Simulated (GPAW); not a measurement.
# Calculated records

## Work function of 1T-CrSe2 monolayer at several levels

The cell holds 3 atoms: 2 Se and 1 Cr. Cell: a = 3.451 Å, b = 3.451 Å, c = 18.993 Å, α = 90.0°, β = 90.0°, γ = 120.0°. Vacuum lies along c.

* method: GPAW, PAW setups; slab in vacuum (and 2 further levels or steps)
* program: GPAW 26.7.0
* settings of one run: mode pw, cutoff 400 eV, PBE, k mesh (12, 12), fermi-dirac smearing, smearing width 0.05 eV, nbands 160, dipole on, probe 5.8 Å, vac 8 Å, collinear spin, starting moments 0 3 0 μB
* cost: 10 runs, 20 min in all on 1 thread of Arm Neoverse V1, shared host (the runs of this entry)
* notes: One magnetic start was tried; another order may lie lower. The layer’s cell and atoms come from the relaxation; spin-orbit coupling and temperature are left out.
* work function, upper and lower face: 5.559 and 5.553 eV
* dipole along the normal: -7.5e-5 e Å, near the numerical noise

With plane waves and PBE the work function is 5.56 eV on the upper face and 5.55 eV on the lower. Over the sound runs of the table the upper face's work function spans 5.458 (lcao) to 5.930 eV (vdW-DF2).

[Hosts, paths, dates, database ids (printed as entryN), source tags and the programs' standing remarks are cut or masked in the printed files.]
